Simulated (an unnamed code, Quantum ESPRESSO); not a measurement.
# 1T-ZrS2, layer by layer, part 4 of 7

Aim: screening, gap and ionisation potential of 1T-ZrS2 against the number of layers.

Quantum ESPRESSO 7.5; plane-wave DFT, PBE, GBRV ultrasoft pseudopotentials; geometry by the unnamed code with PAW datasets.

So far. Step 6 (Electrostatic potential, 1 layer): The slope in the vacuum is 0.100 eV/Å for an applied 0.10 V/Å, as it should be. Step 7 (Band structure, 1 layer: no field): Along this path the valence top lies at Γ and the conduction bottom at M.

## Step 9: Relaxation with the unnamed code, 2 layers

Level of this step: plane-wave DFT, PBE-D3(BJ), unnamed-code PAW (unnamed code).

System of this step: 1T-ZrS2, 2 layers, AA stacking. The cell holds 6 atoms: 4 S and 2 Zr. Cell: a = 3.680 Å, b = 3.680 Å, c = 26.602 Å, α = 90.0°, β = 90.0°, γ = 120.0°. It derives from ZrS2. Vacuum lies along c.

Input file input.yaml:

```yaml
crystal:
  lattice:
    - [3.68, 0.0, 0.0]
    - [-1.84, 3.1869734859, 0.0]
    - [0.0, 0.0, 26.6016082603]
  atoms:
    - { symbol: S, position: [0.6666666667, 0.3333333333, 0.3195295531] }
    - { symbol: Zr, position: [0.0, 0.0, 0.3787516141] }
    - { symbol: S, position: [0.3333333333, 0.6666666667, 0.437973675] }
    - { symbol: S, position: [0.6666666667, 0.3333333333, 0.562026325] }
    - { symbol: Zr, position: [0.0, 0.0, 0.6212483859] }
    - { symbol: S, position: [0.3333333333, 0.6666666667, 0.6804704469] }
kpoints:
  mp_grid: { grid: [12, 12, 1] }
hamiltonian:
  xc: pbe
  dispersion: d3bj
scf:
  occupations: { method: fermi_dirac, width: 0.05 }
  convergence: { dr2_threshold: 1.0e-08 }
efield:
  axis: 3
  dipole_correction: true
  ramp_position: 0.97
  ramp_width: 0.04
relax:
  f_tol: 0.01
  cell: { fix: [c, alpha, beta] }
output:
  write_potential: true
  write_density: true
  volumetric_format: npy
```

On the command line:

```bash
$ dft run input.yaml --threads 4 --pin off --max-ram 8192MiB --backend cpu --events-out ev --progress --plain --runs-dir out
```

Numbers of over 12 decimals in the logs are rounded to 6 here.

The program printed:

```text
[...]
Crystal: 6 atoms, lattice volume = 311.985 Å³
Basis set: ecut = 420 eV, 6101 PW (Γ), exchange–correlation on 50×50×360 points (8 copies of the dense FFT grid, shifted against one another)
Bands: 30, of which v1, the nominal top of the filled ones, is band 24 counted from 1 (23 counted from 0)
Symmetry: 6 space group operations
k-points: 19 of 144 (time reversal used)
[...]
SCF iter   1: F=—  HF=-11986.592887 eV  |F-HF|=—  |Δ(HF+E_count)|=         —  Δρ=7.72e-4  dr2=3.40e-3  ethr=1.77e-3  p=0.000 e·Å  D=1.11e-4 V/Å  ΔV_dip=-0.00 eV  dr2_dipole=2.91e-7  V_vac-E_F(+/−)=5.86/5.87 eV  ⟨swp⟩=6.3  Hψ=2652  notcnv=0
[...]
SCF iter  10: F=-11986.596900 eV  HF=-11986.596900 eV  |F-HF|=3.31e-10  |Δ(HF+E_count)|=   2.74e-9  Δρ=2.81e-7  dr2=1.52e-10  ethr=2.08e-11  p=-0.000 e·Å  D=-1.17e-7 V/Å  ΔV_dip=0.00 eV  dr2_dipole=3.61e-12  V_vac-E_F(+/−)=6.01/6.01 eV  ⟨swp⟩=7.0  Hψ=3626  notcnv=0
SCF 1 converged in 10 iterations: F = -11986.596900 eV  dr2 = 1.52e-10
[...]
relax step   1: F+E_penalty+E_count = -11986.59690002 eV  Δ(F+E_penalty+E_count) = +0.000e0 eV  max|allowed force component| = 1.361e0 eV/Å  Δτ_max = 0.0000 Å  P = -3.441 GPa  Ω = 311.985 Å³  fix = [c, alpha, beta]  reactions: c -4.689 GPa  (10 SCF iters, accepted)
Crystal: 6 atoms, lattice volume = 305.345 Å³
Basis set: ecut = 420 eV, 5861 PW (Γ), exchange–correlation on 50×50×360 points (8 copies of the dense FFT grid, shifted against one another)
[...]
SCF iter   9: F=-11986.843962 eV  HF=-11986.843962 eV  |F-HF|=5.95e-10  |Δ(HF+E_count)|=   4.61e-8  Δρ=7.42e-7  dr2=1.73e-9  ethr=2.08e-11  p=-0.000 e·Å  D=-1.95e-7 V/Å  ΔV_dip=0.00 eV  dr2_dipole=1.76e-11  V_vac-E_F(+/−)=5.80/5.80 eV  ⟨swp⟩=9.5  Hψ=3930  notcnv=0
SCF 2 converged in 9 iterations: F = -11986.843962 eV  dr2 = 1.73e-9
[...]
relax step   2: F+E_penalty+E_count = -11986.84396246 eV  Δ(F+E_penalty+E_count) = -2.471e-1 eV  max|allowed force component| = 8.929e-1 eV/Å  Δτ_max = 0.1948 Å  P = +1.737 GPa  Ω = 305.345 Å³  energy of the carried Pulay correction = +2.462e-4 eV  fix = [c, alpha, beta]  reactions: c +2.037 GPa  (9 SCF iters, accepted)
Crystal: 6 atoms, lattice volume = 306.725 Å³
Basis set: ecut = 420 eV, 5921 PW (Γ), exchange–correlation on 50×50×360 points (8 copies of the dense FFT grid, shifted against one another)
[...]
SCF iter   9: F=-11986.994328 eV  HF=-11986.994328 eV  |F-HF|=5.78e-9  |Δ(HF+E_count)|=  9.11e-10  Δρ=6.09e-7  dr2=5.32e-9  ethr=2.08e-11  p=-0.000 e·Å  D=-3.45e-6 V/Å  ΔV_dip=0.00 eV  dr2_dipole=1.51e-9  V_vac-E_F(+/−)=5.90/5.90 eV  ⟨swp⟩=9.3  Hψ=3846  notcnv=0
SCF 3 converged in 9 iterations: F = -11986.994328 eV  dr2 = 5.32e-9
relax step   3: F+E_penalty+E_count = -11986.99432772 eV  Δ(F+E_penalty+E_count) = -1.504e-1 eV  max|allowed force component| = 9.192e-2 eV/Å  Δτ_max = 0.1941 Å  P = -0.379 GPa  Ω = 306.725 Å³  energy of the carried Pulay correction = +1.946e-4 eV  fix = [c, alpha, beta]  reactions: c -0.563 GPa  (9 SCF iters, accepted)
[...]
relax step   4: F+E_penalty+E_count = -11987.02840636 eV  Δ(F+E_penalty+E_count) = -3.408e-2 eV  max|allowed force component| = 7.954e-2 eV/Å  Δτ_max = 0.1953 Å  P = -0.165 GPa  Ω = 304.940 Å³  energy of the carried Pulay correction = +2.614e-4 eV  fix = [c, alpha, beta]  reactions: c -0.317 GPa  (9 SCF iters, accepted)
[...]
relax step   5: F+E_penalty+E_count = -11987.02966112 eV  Δ(F+E_penalty+E_count) = -1.255e-3 eV  max|allowed force component| = 2.452e-2 eV/Å  Δτ_max = 0.0604 Å  P = +0.013 GPa  Ω = 305.481 Å³  energy of the carried Pulay correction = +2.411e-4 eV  fix = [c, alpha, beta]  reactions: c +0.046 GPa  (8 SCF iters, accepted)
[...]
relax step   6: F+E_penalty+E_count = -11987.03032330 eV  Δ(F+E_penalty+E_count) = -6.622e-4 eV  max|allowed force component| = 2.238e-3 eV/Å  Δτ_max = 0.0199 Å  P = +0.010 GPa  Ω = 305.430 Å³  energy of the carried Pulay correction = +2.430e-4 eV  fix = [c, alpha, beta]  reactions: c +0.010 GPa  (8 SCF iters, accepted)
[...]
SCF iter   3: F=-11987.030039 eV  HF=-11987.030039 eV  |F-HF|=2.46e-9  |Δ(HF+E_count)|=   4.14e-8  Δρ=2.28e-6  dr2=5.25e-9  ethr=2.08e-11  p=-0.000 e·Å  D=-8.65e-7 V/Å  ΔV_dip=0.00 eV  dr2_dipole=9.69e-11  V_vac-E_F(+/−)=5.89/5.89 eV  ⟨swp⟩=12.6  Hψ=4238  notcnv=0
SCF 7 converged in 3 iterations: F = -11987.030039 eV  dr2 = 5.25e-9
relax step   7: F+E_penalty+E_count = -11987.03003916 eV  Δ(F+E_penalty+E_count) = +2.841e-4 eV  max|allowed force component| = 2.339e-3 eV/Å  Δτ_max = 0.0000 Å  P = +0.011 GPa  Ω = 305.430 Å³  fix = [c, alpha, beta]  reactions: c +0.011 GPa  stress off target by 1.11e-2 GPa on what of the cell is left free  SCF on the basis re-selected at this cell (its energy is not comparable with the rows above)  (3 SCF iters)
basis re-selected at this cell: Δ(F+E_penalty+E_count) = +2.841e-4 eV, ΔP = +0.001 GPa vs the last step (what re-selecting the basis moved, of the pressure what is left beyond the Pulay correction that the steps carried, after the strain that the cell walked since its last selection, with what the two solves' SCF thresholds leave and, on support functions, any second-order correction that the steps lacked; it is no m [...]
SCF converged after 3 iterations
Free energy (F): -11987.030039 eV
[...]
Internal energy: -11987.030036 eV  (E = F + TS)
E sigma→0 (E₀):  -11987.030038 eV
Entropy (-TS):   -0.000003 eV (-0.000 meV/atom)
Fermi energy:    0.064059 eV
Dipole field:    D = 0.000010 V/Å  (p = 0.000017 e·Å, saw-weighted, corrected)
Work function:   Φ+ = 5.8920 eV   Φ− = 5.8923 eV
[...]
--- Forces (eV/Å), atoms counted from 1 ---
  atom   1  S      0.00000000     0.00000000    -0.00234030
  atom   2  Zr     0.00000000    -0.00000000    -0.00121062
  atom   3  S      0.00000000    -0.00000000    -0.00088092
  atom   4  S      0.00000000     0.00000000     0.00085997
  atom   5  Zr     0.00000000     0.00000000     0.00124312
  atom   6  S      0.00000000    -0.00000000     0.00231922
  max |Σ_I F_I| component: 9.54e-6 eV/Å
--- Stress (GPa, compression-positive) ---
        0.011134       0.000000       0.000000
        0.000000       0.011134      -0.000000
       -0.000000      -0.000000       0.011072
  P = ⅓ Tr σ = 0.0111 GPa (0.111 kbar)
--- Band table (eV; the first three rows and the last of 19) ---
  k-point 0: bands = [... 20 lower, -0.5230, -0.5230, -0.4240, -0.4240, 1.2190, 1.2190, 1.2443, 1.2443, ... 2 higher]
  k-point 1: bands = [... 20 lower, -0.8954, -0.7352, -0.6436, -0.6213, 1.2805, 1.3159, 1.4682, 1.4960, ... 2 higher]
  k-point 2: bands = [... 20 lower, -1.1303, -1.1108, -0.9815, -0.6077, 1.2144, 1.2381, 1.9679, 1.9732, ... 2 higher]
  k-point 18: bands = [... 20 lower, -2.2422, -2.2194, -2.2194, -1.8812, 1.9684, 2.0333, 2.6108, 2.6108, ... 2 higher]
--- Relaxed structure (6 steps of the walk, 6 accepted, 1 SCFs on fresh bases) ---
[...]
cell:  # Å, volume = 305.4305 Å³
    - [3.641136, -1.4382537449564647e-18, 0]
    - [-1.820568, 3.153316, 0]
    - [0, 0, 26.6016082603]
  atoms:
    - { symbol: S, position: [0.666667, 0.333333, 0.337323] }
    - { symbol: Zr, position: [1.084205456764585e-17, 0, 0.392261] }
    - { symbol: S, position: [0.333333, 0.666667, 0.447086] }
    - { symbol: S, position: [0.666667, 0.333333, 0.552914] }
    - { symbol: Zr, position: [-1.0842076988332911e-17, 0, 0.607739] }
    - { symbol: S, position: [0.333333, 0.666667, 0.662677] }
```

Wall time 24 s (4 threads of Arm Neoverse V2, shared host); peak memory 0.64 GiB.

Step by step:

| step | energy less that of the first step (eV) | largest force component (eV/Å) | pressure (GPa) | volume (Å³) |
| --- | --- | --- | --- | --- |
| 1 | 0.0000 | 1.3614 | -3.44 | 311.99 |
| 2 | -0.2471 | 0.8929 | 1.74 | 305.35 |
| 3 | -0.3974 | 0.0919 | -0.38 | 306.73 |
| 4 | -0.4315 | 0.0795 | -0.16 | 304.94 |
| 5 | -0.4328 | 0.0245 | 0.01 | 305.48 |
| 6 | -0.4334 | 0.0022 | 0.01 | 305.43 |
| 7* | -0.4331 | 0.0023 | 0.01 | 305.43 |

Relaxation steps marked * repeat the geometry before them on a plane-wave basis chosen anew for their cell, so energy and pressure can jump there.

| cell as run | before | after | change |
| --- | --- | --- | --- |
| a (Å) | 3.680 | 3.641 | -1.1 % |
| b (Å) | 3.680 | 3.641 | -1.1 % |

The atoms that moved most (Å, along periodic axes as changes of fractional coordinates times the final cell, across vacuum about the mean position):

| atom | dx | dy | dz | length |
| --- | --- | --- | --- | --- |
| S1 | 0.000 | 0.000 | 0.473 | 0.473 |
| S6 | 0.000 | 0.000 | -0.473 | 0.473 |
| Zr5 | 0.000 | 0.000 | -0.359 | 0.359 |
| Zr2 | 0.000 | 0.000 | 0.359 | 0.359 |
| S3 | 0.000 | 0.000 | 0.242 | 0.242 |
| S4 | 0.000 | 0.000 | -0.242 | 0.242 |

Final coordinates:

```xyz
6
Lattice="3.6411 0.0000 0.0000 -1.8206 3.1533 0.0000 0.0000 0.0000 26.6016" Properties=species:S:1:pos:R:3
S     1.8206    1.0511    8.9733
Zr    0.0000    0.0000   10.4348
S     0.0000    2.1022   11.8932
S     1.8206    1.0511   14.7084
Zr    0.0000    0.0000   16.1668
S     0.0000    2.1022   17.6283
```

Read from the output:

| Property | Result |
| --- | --- |
| free energy | -11987.0300 eV |
| Fermi energy | 0.06406 eV |
| gap by band count | 1.012 eV |
| dipole along the normal | 1.66e-5 e·Å |
| vacuum level at the upper face over a Fermi level inside the gap | 5.892 eV |
| vacuum level at the lower face over a Fermi level inside the gap | 5.892 eV |

## Step 10: Self-consistent run, 2 layers: no field

Level of this step: plane-wave DFT, PBE, GBRV ultrasoft pseudopotentials (Quantum ESPRESSO 7.5).

Input file n2.f0.in:

```
&control
  prefix = 'n2.f0'
  outdir = './out'
  pseudo_dir = './pseudo'
  calculation = 'scf'
  tprnfor = .true.
  tefield = .true.
  dipfield = .true.
/
&system
  ibrav = 0
  nat = 6
  ntyp = 2
  ecutwfc = 40
  ecutrho = 200
  occupations = 'smearing'
  smearing = 'fd'
  degauss = 0.004
  edir = 3
  emaxpos = 0.97
  eopreg = 0.04
  eamp = 0.0
  nbnd = 28
/
&electrons
  conv_thr = 1e-09
  mixing_beta = 0.4
  electron_maxstep = 120
  mixing_mode = 'plain'
/
ATOMIC_SPECIES
  S   32.0600  s_pbe_v1.4.uspp.F.UPF
  Zr  91.2240  zr_pbe_v1.uspp.F.UPF
CELL_PARAMETERS angstrom
  3.64113608580546 -0.00000000000000 -0.00000000000000
  -1.82056804290273 3.15331634894377 -0.00000000000000
  -0.00000000000000 -0.00000000000000 26.60160826030000
ATOMIC_POSITIONS crystal
  S   0.666666666667 0.333333333333 0.337323423138
  Zr  0.000000000000 -0.000000000000 0.392261176571
  S   0.333333333333 0.666666666667 0.447086131264
  S   0.666666666667 0.333333333333 0.552913884468
  Zr  -0.000000000000 0.000000000000 0.607738795492
  S   0.333333333333 0.666666666667 0.662676589067
K_POINTS automatic
  12 12 1 0 0 0
```

On the command line:

```bash
$ OMP_NUM_THREADS=1 mpirun -n 4 pw.x -nk 4 -in n2.f0.in > n2.f0.out
```

The program printed:

```text
[banner, memory and clock lines left out]
Program PWSCF v.7.5 starts
[...]
number of electrons       =        48.00
     number of Kohn-Sham states=           28
     kinetic-energy cutoff     =      40.0000  Ry
     charge density cutoff     =     200.0000  Ry
[...]
number of k points=    74  Fermi-Dirac smearing, width (Ry)=  0.0040
[...]
Dense  grid:    98435 G-vectors     FFT dimensions: (  32,  32, 240)
[...]
negative rho (up, down):  1.205E-01 0.000E+00
[...]
Starting wfcs are   42 randomized atomic wfcs
[...]
negative rho (up, down):  1.222E-01 0.000E+00
[...]
estimated scf accuracy    <       0.39626466 Ry
[...]
negative rho (up, down):  1.236E-01 0.000E+00
[...]
estimated scf accuracy    <       0.06643994 Ry
[...]
negative rho (up, down):  1.247E-01 0.000E+00
[...]
estimated scf accuracy    <       0.00906950 Ry
[...]
negative rho (up, down):  1.256E-01 0.000E+00
[...]
estimated scf accuracy    <       0.00253291 Ry
[...]
negative rho (up, down):  1.256E-01 0.000E+00
[...]
estimated scf accuracy    <       0.00144649 Ry
[...]
negative rho (up, down):  1.256E-01 0.000E+00
[...]
estimated scf accuracy    <       0.00027723 Ry
[...]
negative rho (up, down):  1.256E-01 0.000E+00
[...]
estimated scf accuracy    <       0.00017754 Ry
[...]
negative rho (up, down):  1.256E-01 0.000E+00
[...]
estimated scf accuracy    <       0.00006519 Ry
[...]
negative rho (up, down):  1.255E-01 0.000E+00
[...]
estimated scf accuracy    <       0.00000798 Ry
[...]
negative rho (up, down):  1.255E-01 0.000E+00
[...]
estimated scf accuracy    <       0.00000165 Ry
[...]
negative rho (up, down):  1.255E-01 0.000E+00
[...]
estimated scf accuracy    <       0.00000048 Ry
[...]
negative rho (up, down):  1.255E-01 0.000E+00
[...]
estimated scf accuracy    <       0.00000025 Ry
[...]
negative rho (up, down):  1.255E-01 0.000E+00
[...]
estimated scf accuracy    <       0.00000005 Ry
[...]
negative rho (up, down):  1.255E-01 0.000E+00
[...]
estimated scf accuracy    <       0.00000001 Ry
[...]
negative rho (up, down):  1.255E-01 0.000E+00
[...]
Total length         48.2590 bohr
[...]
estimated scf accuracy    <          2.9E-09 Ry
[...]
negative rho (up, down):  1.255E-01 0.000E+00
[...]
Computed dipole along edir(3) :
        Dipole               -0.0000 Ry au,         -0.0000 Debye
        Dipole field         -0.0000 Ry au,
        Potential amp.        0.0000 Ry
        Total length         48.2590 bohr
[...]
the Fermi energy is     0.0876 ev
!    total energy              =    -295.38235779 Ry
     estimated scf accuracy    <          9.4E-11 Ry
     smearing contrib. (-TS)   =      -0.00000051 Ry
     internal energy E=F+TS    =    -295.38235728 Ry
[...]
one-electron contribution =   -2196.40149350 Ry
     hartree contribution      =    1101.68472711 Ry
     xc contribution           =     -69.39901045 Ry
     ewald contribution        =     868.73341956 Ry
     electric field correction =       0.00000000 Ry
     convergence has been achieved in  16 iterations
     negative rho (up, down):  1.255E-01 0.000E+00
[...]
Total force =     0.006921     Total SCF correction =     0.000027
[...]
```

Numbers from this step:

| Item | Value |
| --- | --- |
| free energy | -4018.8817 eV |
| Fermi energy | 0.0876 eV |
| dipole along the normal | 0 e·Å |
| valence top, on the run's zero | -0.4009 eV |
| conduction bottom, on the run's zero | 0.6144 eV |
| gap by band count | 1.015 eV |

## Step 11: Electrostatic potential, 2 layers

Input file n2.f0.pot.in:

```
&inputpp
  prefix = 'n2.f0'
  outdir = './out'
  filplot = 'n2.f0.pot.dat'
  plot_num = 11
/
```

On the command line:

```bash
$ OMP_NUM_THREADS=1 mpirun -n 4 pp.x -in n2.f0.pot.in > n2.f0.pot.out
```

Numbers from this step:

- slope of the potential above: 1.08e-5 eV/Å
- upper vacuum line continued to the top atoms, over the valence top: 6.382 eV
- slope of the potential below: -8.14e-6 eV/Å
- lower vacuum line continued to the bottom atoms, over the valence top: 6.382 eV
- vacuum level at the upper face over the valence top of the mesh: 6.382 eV
- vacuum level at the lower face over the valence top of the mesh: 6.382 eV

## Step 12: SCF with pw.x, 2 layers: field 0.1 V/Å

n2.f1.in is the input of step 10 with these lines changed:

```diff
@@ -1,3 +1,3 @@
 &control
-  prefix = 'n2.f0'
+  prefix = 'n2.f1'
   outdir = './out'
@@ -21,3 +21,3 @@
   eopreg = 0.04
-  eamp = 0.0
+  eamp = 0.00194469
   nbnd = 28
@@ -29,2 +29,3 @@
   mixing_mode = 'plain'
+  startingpot = 'file'
 /
```

On the command line:

```bash
$ cp -r out/n2.f0.save out/n2.f1.save
$ OMP_NUM_THREADS=1 mpirun -n 4 pw.x -nk 4 -in n2.f1.in > n2.f1.out
```

The program printed:

```text
[banner, memory and clock lines left out]
Program PWSCF v.7.5 starts
[...]
number of electrons       =        48.00
     number of Kohn-Sham states=           28
     kinetic-energy cutoff     =      40.0000  Ry
     charge density cutoff     =     200.0000  Ry
[...]
number of k points=    74  Fermi-Dirac smearing, width (Ry)=  0.0040
[...]
Dense  grid:    98435 G-vectors     FFT dimensions: (  32,  32, 240)
[...]
The initial density is read from file :
[...]
negative rho (up, down):  1.255E-01 0.000E+00
[...]
Starting wfcs are   42 randomized atomic wfcs
[...]
negative rho (up, down):  1.255E-01 0.000E+00
[...]
estimated scf accuracy    <       0.01676102 Ry
[...]
negative rho (up, down):  1.255E-01 0.000E+00
[...]
estimated scf accuracy    <       0.17222846 Ry
[...]
negative rho (up, down):  1.255E-01 0.000E+00
[...]
estimated scf accuracy    <       0.00033810 Ry
[...]
negative rho (up, down):  1.255E-01 0.000E+00
[...]
estimated scf accuracy    <       0.00014259 Ry
[...]
negative rho (up, down):  1.255E-01 0.000E+00
[...]
estimated scf accuracy    <       0.00002200 Ry
[...]
negative rho (up, down):  1.255E-01 0.000E+00
[...]
estimated scf accuracy    <       0.00000934 Ry
[...]
negative rho (up, down):  1.255E-01 0.000E+00
[...]
estimated scf accuracy    <       0.00001123 Ry
[...]
negative rho (up, down):  1.255E-01 0.000E+00
[...]
estimated scf accuracy    <       0.00000785 Ry
[...]
negative rho (up, down):  1.255E-01 0.000E+00
[...]
estimated scf accuracy    <       0.00000014 Ry
[...]
negative rho (up, down):  1.255E-01 0.000E+00
[...]
estimated scf accuracy    <       0.00000013 Ry
[...]
negative rho (up, down):  1.255E-01 0.000E+00
[...]
estimated scf accuracy    <       0.00000009 Ry
[...]
negative rho (up, down):  1.255E-01 0.000E+00
[...]
estimated scf accuracy    <       0.00000002 Ry
[...]
negative rho (up, down):  1.255E-01 0.000E+00
[...]
Computed dipole along edir(3) :
        Dipole                0.1146 Ry au,          0.2913 Debye
        Dipole field          0.0007 Ry au,
        E field amplitude [Ha a.u.]:  1.9447E-03
        Potential amp.        0.1203 Ry
        Total length         48.2590 bohr
[...]
the Fermi energy is     0.1034 ev
!    total energy              =    -295.38258082 Ry
     estimated scf accuracy    <          3.6E-10 Ry
     smearing contrib. (-TS)   =      -0.00000063 Ry
     internal energy E=F+TS    =    -295.38258019 Ry
[...]
one-electron contribution =   -2196.40053895 Ry
     hartree contribution      =    1101.68388081 Ry
     xc contribution           =     -69.39897594 Ry
     ewald contribution        =     868.73341956 Ry
     electric field correction =      -0.00036567 Ry
     convergence has been achieved in  13 iterations
     negative rho (up, down):  1.255E-01 0.000E+00
[...]
Total force =     0.007359     Total SCF correction =     0.000080
[...]
```

This step gave:

* free energy: -4018.8847 eV
* Fermi energy: 0.1034 eV
* dipole along the normal: 0.06065 e·Å
* valence top, on the run's zero: -0.3657 eV
* conduction bottom, on the run's zero: 0.6132 eV
* gap by band count: 0.9789 eV

## Step 13: Potential by pp.x, 2 layers

Input file n2.f1.pot.in:

```
&inputpp
  prefix = 'n2.f1'
  outdir = './out'
  filplot = 'n2.f1.pot.dat'
  plot_num = 11
/
```

On the command line:

```bash
$ OMP_NUM_THREADS=1 mpirun -n 4 pp.x -in n2.f1.pot.in > n2.f1.pot.out
```

Read from the output:

| Item | Value |
| --- | --- |
| slope of the potential above | 0.1000 eV/Å |
| upper vacuum line continued to the top atoms, over the valence top | 6.319 eV |
| slope of the potential below | 0.09999 eV/Å |
| lower vacuum line continued to the bottom atoms, over the valence top | 6.410 eV |

The slope in the vacuum is 0.100 eV/Å for an applied 0.10 V/Å, as it should be.

[end of part 4 of 7]

[Logs are printed without paths, hosts, clocks, repeated set-up lines and the standing remarks that a program may print on its own settings, such as how far it seeks lower states.]

[Hosts, paths, dates, database ids (printed as entryN), source tags and the programs' standing remarks are cut or masked in the printed files.]

[Maps of the electrostatic potential energy from the unnamed code leave out the sawtooth potential of an applied field or a dipole correction, so their vacuum need not be flat; planar profiles and work functions include it.]
